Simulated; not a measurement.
# Which site? C in place of Si in Σ13 (111) twist boundary in Si (156 atoms)

Aim: make C in place of Si at several sites of Σ13 (111) twist boundary in Si (156 atoms), relax each, and compare their energies.

Calculated with an electronic-structure code; Kohn-Sham DFT, PBE, PAW (set soft_2), plane waves.

### 1. Starting point

The cell holds 156 atoms: 156 Si. Cell: a = 13.846 Å, b = 13.846 Å, c = 18.565 Å, α = 90.0°, β = 90.0°, γ = 120.0°. It derives from Si (diamond-structure). Diamond-structure Si (a = 5.431 Å); two grains turned against each other by 27.80 deg about [111]; 1 x 1 coincidence cells, 1 lattice periods a grain, two boundaries a cell, upper grain shifted by [0.67, 0.586] of the boundary cell and opened by 0 Å, one atom of each pair nearer than 1.293 Å removed; annealed from 600 K for 3 ps and minimised with a classical potential (one cell length free). Regions: lower grain, 78 atoms (78 Si); upper grain, 78 atoms (78 Si).

What the set-up can't give: Sampling is at Γ alone, for a cell whose shortest periodic width is 12 Å.

### 2. Single point at the start

A single point comes first, to see the forces before anything moves.

input.yaml reads:

```yaml
crystal:
  lattice:
    - [13.84639, 0.0, 0.0]
    - [-6.92319, 11.99132, 0.0]
    - [0.0, 0.0, 18.56474]
  atoms:
    - { symbol: Si, position: [0.92241, 0.67744, 0.44147] }
    - { symbol: Si, position: [0.92318, 0.67715, 0.0634] }
    - { symbol: Si, position: [0.82374, 0.37039, 0.44999] }
    - { symbol: Si, position: [0.82452, 0.3701, 0.07192] }
    - { symbol: Si, position: [0.9627, 0.54611, 0.11223] }
    - { symbol: Si, position: [0.96433, 0.54839, 0.23846] }
    - { symbol: Si, position: [0.7698, 0.07349, 0.44999] }
    - { symbol: Si, position: [0.76874, 0.07271, 0.07192] }
    - { symbol: Si, position: [0.88619, 0.24995, 0.11534] }
    - { symbol: Si, position: [0.88808, 0.2459, 0.24128] }
    - { symbol: Si, position: [0.93971, 0.11463, 0.27492] }
    - { symbol: Si, position: [0.94037, 0.11301, 0.40115] }
    - { symbol: Si, position: [0.6868, 0.74609, 0.44799] }
    - { symbol: Si, position: [0.67496, 0.76261, 0.06091] }
    - { symbol: Si, position: [0.80656, 0.93453, 0.11223] }
    - { symbol: Si, position: [0.80722, 0.93291, 0.23846] }
    - { symbol: Si, position: [0.6123, 0.46111, 0.45248] }
    - { symbol: Si, position: [0.59578, 0.43275, 0.06539] }
    - { symbol: Si, position: [0.73378, 0.62523, 0.09297] }
    - { symbol: Si, position: [0.73134, 0.62448, 0.22514] }
    - { symbol: Si, position: [0.85884, 0.80163, 0.2721] }
    - { symbol: Si, position: [0.86073, 0.79759, 0.39804] }
    - { symbol: Si, position: [0.52684, 0.12743, 0.44999] }
    - { symbol: Si, position: [0.52713, 0.1285, 0.07192] }
    - { symbol: Si, position: [0.64728, 0.31032, 0.11534] }
    - { symbol: Si, position: [0.65133, 0.31625, 0.24128] }
    - { symbol: Si, position: [0.7826, 0.49915, 0.27492] }
    - { symbol: Si, position: [0.78422, 0.50143, 0.40115] }
    - { symbol: Si, position: [0.58691, 0.01104, 0.11534] }
    - { symbol: Si, position: [0.58098, 0.00915, 0.24128] }
    - { symbol: Si, position: [0.70679, 0.19044, 0.28104] }
    - { symbol: Si, position: [0.70679, 0.19044, 0.40613] }
    [... 118 atom lines left out ...]
    - { symbol: Si, position: [0.73378, 0.78262, 0.59297] }
    - { symbol: Si, position: [0.73134, 0.78094, 0.72514] }
    - { symbol: Si, position: [0.7826, 0.95752, 0.77492] }
    - { symbol: Si, position: [0.78422, 0.95686, 0.90115] }
    - { symbol: Si, position: [0.85884, 0.73129, 0.7721] }
    - { symbol: Si, position: [0.86073, 0.73722, 0.89804] }
kpoints:
  mp_grid: { grid: [1, 1, 1] }
hamiltonian:
  xc: pbe
scf:
  occupations: { method: gaussian, width: 0.025 }
output:
  forces: true
```

Launch:

```console
> dft run input.yaml --threads 4 --pin off --max-ram 8192MiB --backend cpu --events-out ev --progress --plain --runs-dir out
```

Numbers of over 12 decimals in the logs are rounded to 6 here.

Log:

```text
Warning: the atoms were moved onto the symmetric positions of the space group found under crystal.symmetry.tolerance 1.0e-5 (fractional; no operation is sought that the atoms, as they stand in a round, miss by more than twice it, and no atom is moved by as much as it), and the run uses the moved positions. [...]
Engine: dft, aarch64-unknown-linux-gnu
Pseudopotentials: kind: paw
Pseudopotential: Si, paw, valence charge 4, recommended cutoff 420 eV (normal), Si.paw
[... 5 lines on functional and potentials left out ...]
Crystal: 156 atoms, lattice volume = 3082.424 Å³
Basis set: ecut = 420 eV, 60225 PW (Γ), exchange–correlation on 192×192×250 points (8 copies of the dense FFT grid, shifted against one another)
Bands: 468, of which v1, the nominal top of the filled ones, is band 312 counted from 1 (311 counted from 0)
Symmetry: 12 space group operations
Space group: P-3c1 (ITA 165), of the structure as read, at distance tolerance 1.5e-4 Å
k-points: 1
[... 3 lines on functional and potentials left out ...]
Initial density: superposition of atomic densities (neutral atoms: chi_scale 0, normalization atom), corrected by the library's trained network
Initial wavefunctions: pseudopotential atomic-orbital guess
Functional: x = pbe(κ = 0.804, μ = 0.219515), c = pbe(β = 0.066725)
SCF iter   1: F=—  HF=-99164.582482 eV  |F-HF|=—  |Δ(HF+E_count)|=         —  Δρ=2.43e-3  dr2=4.71e-1  ethr=1.77e-3  ⟨swp⟩=6.0  Hψ=2170  notcnv=0  defer=83
preconditioner: auto → Resta (q_TF=auto, 2.091 Å⁻¹)  ε∞=5.7  [insulator: Δε(μ)=0.182 eV  Ē_g=7.683 eV  σ=0.025 eV  W_gap=1.00  n_scr=474 (ndim 8)  ℏωp=16.7 eV  f_vac=0.000  D(μ)=0.00/eV (n_scr^D=0)  ε∞_Penn≈5.7]
SCF iter   2: F=—  HF=-99164.539733 eV  |F-HF|=—  |Δ(HF+E_count)|=   4.27e-2  Δρ=1.33e-3  dr2=1.04e-1  ethr=7.56e-5  ⟨swp⟩=2.0  Hψ=540  notcnv=0  defer=128
SCF iter   3: F=—  HF=-99164.530030 eV  |F-HF|=—  |Δ(HF+E_count)|=   9.70e-3  Δρ=2.21e-4  dr2=2.29e-3  ethr=1.66e-5  ⟨swp⟩=2.0  Hψ=513  notcnv=0  defer=21
automatic band count: iteration 3 solves 361 bands in place of 468: the levels show a gap, and the empty bands left out lie too high to hold charge; the band table lists the bands solved (type scf.n_extra_bands for more)
SCF iter   4: F=—  HF=-99164.530612 eV  |F-HF|=—  |Δ(HF+E_count)|=   5.82e-4  Δρ=5.39e-5  dr2=1.46e-4  ethr=3.67e-7  ⟨swp⟩=2.0  Hψ=635  notcnv=0  defer=21
SCF iter   5: F=—  HF=-99164.530739 eV  |F-HF|=—  |Δ(HF+E_count)|=   1.27e-4  Δρ=1.38e-5  dr2=1.31e-5  ethr=2.34e-8  ⟨swp⟩=2.0  Hψ=636  notcnv=0  defer=21
SCF iter   6: F=—  HF=-99164.530557 eV  |F-HF|=—  |Δ(HF+E_count)|=   1.82e-4  Δρ=3.22e-6  dr2=4.61e-7  ethr=2.11e-9  ⟨swp⟩=2.0  Hψ=634  notcnv=0  defer=21
SCF iter   7: F=-99164.530557 eV  HF=-99164.530557 eV  |F-HF|=1.40e-8  |Δ(HF+E_count)|=   4.90e-7  Δρ=6.93e-7  dr2=2.19e-8  ethr=1.60e-11  ⟨swp⟩=5.0  Hψ=1280  notcnv=0
SCF 1 converged in 7 iterations: F = -99164.530557 eV  dr2 = 2.19e-8
  greatest PAW one-centre occupation: 0.654 electrons in one spin orbital (limit 2), on the Si atom at site 59 (counted from 0), in its partial waves of l = 0
SCF converged after 7 iterations
Free energy (F): -99164.530557 eV
Harris-Foulkes:  -99164.530557 eV  (|F-HF|=1.40e-8)
Internal energy: -99164.530557 eV  (E = F + TS)
E sigma→0 (E₀):  -99164.530557 eV
Entropy (-TS):   -0.000000 eV (-0.000 meV/atom)
Fermi energy:    6.645005 eV
--- Per-component energies (eV) ---
  E_band       = 825.068110
  E_kinetic    = 6277.850378
  E_local      = -4023.446245  (includes V_loc(G=0)·N_el)
  E_nonlocal   = 4041.754194
  E_hartree    = 1095.207722
  E_xc         = -8602.493334
  E_vxc        = -7283.120168  (∫ρ·V_xc dr)
  E_paw        = -79985.590178  (= ΣΔE_a)
  E_vpaw       = -378.387248  (= ΣTr[D̂ρ^β])
  E_aug_tail   = 0.000962  (compensation charges beyond the density's cutoff)
  E_ewald      = -17967.814057
  E_smearing   = -0.000000  (= −TS)
  E_closure    = 0.000000  (closes the sum)
  Σ components = -99164.530557   (vs F -99164.530557, Δ=0.00e0)
--- Forces (eV/Å), atoms counted from 1 ---
  atom   1  Si    -0.09232071    -0.09519524     0.14171844
  atom   2  Si    -0.03962021     0.01657388     0.01572049
  atom   3  Si     0.03962021    -0.01657388    -0.01572049
  atom   4  Si     0.09232071     0.09519524    -0.14171844
  atom   5  Si     0.09212354    -0.00985907     0.20205652
  atom   6  Si    -0.02832125    -0.11916207     0.09141999
  atom   7  Si    -0.03416350    -0.02602517    -0.01572049
  atom   8  Si     0.03628114    -0.12754970    -0.14171844
  atom   9  Si     0.08157405     0.10977941     0.02169677
  atom  10  Si     0.00530764     0.21248114     0.13627909
  atom  11  Si     0.08903675    -0.08410796    -0.09141999
  atom  12  Si     0.05459997     0.07485180    -0.20205652
  atom  13  Si    -0.60245799     0.17576408    -0.01744263
  atom  14  Si     0.15990564    -0.08151653     0.19105259
[...]
atom 155  Si    -0.18666785     0.10164410    -0.13627909
  atom 156  Si    -0.13585879    -0.01575544    -0.02169677
  max |Σ_I F_I| component: 2.50e-16 eV/Å
```

Wall time 34 s (4 threads of Arm Neoverse V1, shared host); peak memory 3.8 GiB; 2.1 min of CPU time.

The program notes that positions were snapped to a detected symmetry.

The r.m.s. force at the start is 0.16 eV/Å.

### 3. Relaxation

The atoms are relaxed in the fixed cell, aiming at the force tolerance of the input.

input.yaml reads:

```yaml
crystal:
  lattice:
    - [13.84639, 0.0, 0.0]
    - [-6.92319, 11.99132, 0.0]
    - [0.0, 0.0, 18.56474]
  atoms:
    [... the 156 atom lines of step 2 ...]
kpoints:
  mp_grid: { grid: [1, 1, 1] }
hamiltonian:
  xc: pbe
scf:
  occupations: { method: gaussian, width: 0.025 }
output:
  forces: true
relax:
  f_tol: 0.05
  max_steps: 120
```

Log:

```text
[...]
Crystal: 156 atoms, lattice volume = 3082.424 Å³
Basis set: ecut = 420 eV, 60225 PW (Γ), exchange–correlation on 192×192×250 points (8 copies of the dense FFT grid, shifted against one another)
Bands: 468, of which v1, the nominal top of the filled ones, is band 312 counted from 1 (311 counted from 0)
Symmetry: 12 space group operations
[...]
k-points: 1
[...]
SCF iter   1: F=—  HF=-99164.582482 eV  |F-HF|=—  |Δ(HF+E_count)|=         —  Δρ=2.43e-3  dr2=4.71e-1  ethr=1.77e-3  ⟨swp⟩=6.0  Hψ=2170  notcnv=0  defer=83
[...]
SCF iter   6: F=-99164.530557 eV  HF=-99164.530557 eV  |F-HF|=3.90e-7  |Δ(HF+E_count)|=   7.63e-6  Δρ=3.45e-6  dr2=5.42e-7  ethr=2.66e-9  ⟨swp⟩=2.0  Hψ=1094  notcnv=0
SCF 1 converged in 6 iterations: F = -99164.530557 eV  dr2 = 5.42e-7
[...]
relax step   1: F+E_penalty+E_count = -99164.53055731 eV  Δ(F+E_penalty+E_count) = +0.000e0 eV  max|allowed force component| = 6.096e-1 eV/Å  Δτ_max = 0.0000 Å  (6 SCF iters, dr2 threshold 6.25e-5 eV, accepted)
[...]
relax step   2: F+E_penalty+E_count = -99165.56568178 eV  Δ(F+E_penalty+E_count) = -1.035e0 eV  max|allowed force component| = 3.600e-1 eV/Å  Δτ_max = 0.1062 Å  (6 SCF iters, dr2 threshold 2.32e-5 eV, accepted)
[...]
relax step   3: F+E_penalty+E_count = -99166.41092579 eV  Δ(F+E_penalty+E_count) = -8.452e-1 eV  max|allowed force component| = 4.122e-1 eV/Å  Δτ_max = 0.1312 Å  (6 SCF iters, dr2 threshold 8.10e-6 eV, accepted)
relax step   4: F+E_penalty+E_count = -99167.17639177 eV  Δ(F+E_penalty+E_count) = -7.655e-1 eV  max|allowed force component| = 1.042e0 eV/Å  Δτ_max = 0.1950 Å  (6 SCF iters, dr2 threshold 5.93e-5 eV, accepted)
relax step   5: F+E_penalty+E_count = -99168.11288450 eV  Δ(F+E_penalty+E_count) = -9.365e-1 eV  max|allowed force component| = 6.239e-1 eV/Å  Δτ_max = 0.2000 Å  (6 SCF iters, dr2 threshold 1.00e-4 eV, accepted)
relax step   6: F+E_penalty+E_count = -99168.61982714 eV  Δ(F+E_penalty+E_count) = -5.069e-1 eV  max|allowed force component| = 1.298e-1 eV/Å  Δτ_max = 0.0795 Å  (6 SCF iters, dr2 threshold 1.00e-4 eV, accepted)
[...]
relax step   7: F+E_penalty+E_count = -99168.65013381 eV  Δ(F+E_penalty+E_count) = -3.031e-2 eV  max|allowed force component| = 3.463e-2 eV/Å  Δτ_max = 0.0333 Å  (6 SCF iters, accepted)
SCF converged after 6 iterations
Free energy (F): -99168.650134 eV
[...]
Internal energy: -99168.650134 eV  (E = F + TS)
E sigma→0 (E₀):  -99168.650134 eV
Fermi energy:    6.777642 eV
[...]
--- Forces (eV/Å), atoms counted from 1 ---
  atom   1  Si     0.00701455     0.00580277    -0.01485461
  atom   2  Si     0.00339770    -0.00134175     0.00036888
  atom   3  Si    -0.00339770     0.00134175    -0.00036888
  atom   4  Si    -0.00701455    -0.00580277     0.01485461
  atom   5  Si     0.00792753    -0.00396836    -0.00506628
  atom   6  Si     0.01428950    -0.00061468    -0.00261549
  atom   7  Si     0.00286084     0.00227162    -0.00036888
  atom   8  Si    -0.00151807     0.00897616     0.01485461
  atom   9  Si    -0.00270344     0.00549881     0.00222078
  atom  10  Si    -0.00757085    -0.02011178    -0.00396362
  atom  11  Si     0.00767707     0.01206773     0.00261549
  atom  12  Si     0.00740046     0.00488126     0.00506628
  atom  13  Si     0.01960905    -0.00430149    -0.00317354
  atom  14  Si    -0.00768574     0.00686533     0.01631501
[...]
atom 155  Si     0.02120273    -0.00349935     0.00396362
  atom 156  Si    -0.00341039     0.00509065    -0.00222078
  max |Σ_I F_I| component: 1.56e-17 eV/Å
--- Relaxed structure (7 steps of the walk, 7 accepted, 0 SCFs on fresh bases) ---
  F+E_penalty+E_count = -99168.65013381 eV   max|allowed force component| = 3.463e-2 eV/Å
  atoms:
    - { symbol: Si, position: [0.916841, 0.679305, 0.451145] }
    - { symbol: Si, position: [0.927283, 0.678782, 0.073106] }
    - { symbol: Si, position: [0.819640, 0.368757, 0.440279] }
    - { symbol: Si, position: [0.830082, 0.368234, 0.062240] }
[...]
- { symbol: Si, position: [0.852533, 0.723685, 0.913450] }
```

Run time: 3.3 min. Hardware: 4 threads; peak memory 3.8 GiB; 13 min of CPU time.

The relaxation converged after 7 steps, 4.12 eV below its start, with a largest force component of 0.035 eV/Å.

### 4. Single point at the relaxed geometry

One more single point at the end of the walk gives the fuller output and checks the residual forces.

input.yaml reads:

```yaml
crystal:
  lattice:
    - [13.84639, 0.0, 0.0]
    - [-6.92319, 11.99132, 0.0]
    - [0.0, 0.0, 18.56474]
  atoms:
    - { symbol: Si, position: [0.91684, 0.6793, 0.45114] }
    - { symbol: Si, position: [0.92728, 0.67878, 0.07311] }
    - { symbol: Si, position: [0.81964, 0.36876, 0.44028] }
    - { symbol: Si, position: [0.83008, 0.36823, 0.06224] }
    - { symbol: Si, position: [0.95716, 0.53825, 0.11715] }
    - { symbol: Si, position: [0.96348, 0.54349, 0.24294] }
    [... 144 atom lines left out ...]
    - { symbol: Si, position: [0.74498, 0.76821, 0.6044] }
    - { symbol: Si, position: [0.73895, 0.7734, 0.73133] }
    - { symbol: Si, position: [0.78345, 0.95347, 0.77045] }
    - { symbol: Si, position: [0.78977, 0.95455, 0.89624] }
    - { symbol: Si, position: [0.85808, 0.72413, 0.78662] }
    - { symbol: Si, position: [0.85253, 0.72369, 0.91345] }
kpoints:
  mp_grid: { grid: [1, 1, 1] }
hamiltonian:
  xc: pbe
scf:
  occupations: { method: gaussian, width: 0.025 }
output:
  forces: true
  stress: true
  populations: true
  dos:
    method: { smearing: { sigma: 0.1 } }
    de: 0.1
    projected:
      site_lists:
        Si: [Si]
        lower_grain: [0, 1, 2, 3, 4, 5, 6, 7, 8, 9, 10, 11, 12, 13, 14, 15, 16, 17, 18, 19, 20, 21, 22, 23, 24, 25, 26, 27, 28, 29, 30, 31, 32, 33, 34, 35, 36, 37, 38, 39, 40, 41, 42, 43, 44, 45, 46, 47, 48, 49, 50, 51, 52, 53, 54, 55, 56, 57, 58, 59, 60, 61, 62, 63, 64, 65, 66, 67, 68, 69, 70, 71, 72, 73, 74, 75, 76, 77]
        upper_grain: [78, 79, 80, 81, 82, 83, 84, 85, 86, 87, 88, 89, 90, 91, 92, 93, 94, 95, 96, 97, 98, 99, 100, 101, 102, 103, 104, 105, 106, 107, 108, 109, 110, 111, 112, 113, 114, 115, 116, 117, 118, 119, 120, 121, 122, 123, 124, 125, 126, 127, 128, 129, 130, 131, 132, 133, 134, 135, 136, 137, 138, 139, 140, 141, 142, 143, 144, 145, 146, 147, 148, 149, 150, 151, 152, 153, 154, 155]
  eigenvalues: true
  write_density: true
  write_potential: true
  volumetric_format: npy
```

Log:

```text
[...]
Crystal: 156 atoms, lattice volume = 3082.424 Å³
Basis set: ecut = 420 eV, 60225 PW (Γ), exchange–correlation on 192×192×250 points (8 copies of the dense FFT grid, shifted against one another)
Bands: 468, of which v1, the nominal top of the filled ones, is band 312 counted from 1 (311 counted from 0)
Symmetry: 12 space group operations
[...]
k-points: 1
[...]
SCF iter   1: F=—  HF=-99168.675271 eV  |F-HF|=—  |Δ(HF+E_count)|=         —  Δρ=2.18e-3  dr2=2.57e-1  ethr=1.77e-3  ⟨swp⟩=6.0  Hψ=2208  notcnv=0  defer=112
[...]
SCF iter   7: F=-99168.650139 eV  HF=-99168.650139 eV  |F-HF|=9.63e-9  |Δ(HF+E_count)|=   2.37e-7  Δρ=5.14e-7  dr2=1.30e-8  ethr=1.60e-11  ⟨swp⟩=18.0  Hψ=4121  notcnv=0
SCF 1 converged in 7 iterations: F = -99168.650139 eV  dr2 = 1.30e-8
[...]
SCF converged after 7 iterations
Free energy (F): -99168.650139 eV
[...]
Internal energy: -99168.650139 eV  (E = F + TS)
E sigma→0 (E₀):  -99168.650139 eV
Fermi energy:    6.777628 eV
[...]
--- Forces (eV/Å), atoms counted from 1 ---
  atom   1  Si     0.00718554     0.00574040    -0.01442976
  atom   2  Si     0.00370782    -0.00080991    -0.00014395
  atom   3  Si    -0.00370782     0.00080991     0.00014395
  atom   4  Si    -0.00718554    -0.00574040     0.01442976
  atom   5  Si     0.00783704    -0.00422123    -0.00552850
  atom   6  Si     0.01380179    -0.00062292    -0.00184177
  atom   7  Si     0.00255532     0.00280611     0.00014395
  atom   8  Si    -0.00137856     0.00909306     0.01442976
  atom   9  Si    -0.00263652     0.00548185     0.00200216
  atom  10  Si    -0.00740145    -0.02053227    -0.00411995
  atom  11  Si     0.00744036     0.01164124     0.00184177
  atom  12  Si     0.00757421     0.00467646     0.00552850
  atom  13  Si     0.01966662    -0.00448993    -0.00372874
  atom  14  Si    -0.00755560     0.00637937     0.01674129
[...]
atom 155  Si     0.02148219    -0.00385630     0.00411995
  atom 156  Si    -0.00342916     0.00502422    -0.00200216
  max |Σ_I F_I| component: 2.39e-17 eV/Å
--- Stress (GPa, compression-positive) ---
       -0.079900      -0.000000      -0.000000
       -0.000000      -0.079900      -0.000000
       -0.000000      -0.000000       2.872786
  P = ⅓ Tr σ = 0.9043 GPa (9.043 kbar)
--- Band table (eV) ---
[...]
--- Löwdin populations: 156 sites ---
  site symbol       q [e]
     0     Si      3.9867
     1     Si      3.9554
     2     Si      3.9554
[...]
155     Si      3.9430
  spilling = 0.010067 (of n_electrons = 624.000000)
```

Elapsed: 73 s, on 4 threads; peak memory 3.9 GiB; 4.7 min of CPU time.

Read from the output:

```yaml
free_energy: -99168.6501 eV
free_energy_per_atom: -635.6965 eV/atom
scf_cycles: 7
pressure: 0.9043 GPa
r_m_s_force_component: 0.00918 eV/Å
longest_force: 0.03461 eV/Å
fermi_energy: 6.778 eV
spacing_of_highest_filled_and_lowest_empty_level: 0.4576 eV
spilling_of_the_projection: 0.01007
```

(Continued in part 2 of 2.)

[Logs are printed without paths, hosts, clocks, repeated set-up lines and the standing remarks that a program may print on its own settings, such as how far it seeks lower states.]

[Hosts, paths, dates, database ids (printed as entryN), source tags and the programs' standing remarks are cut or masked in the printed files.]
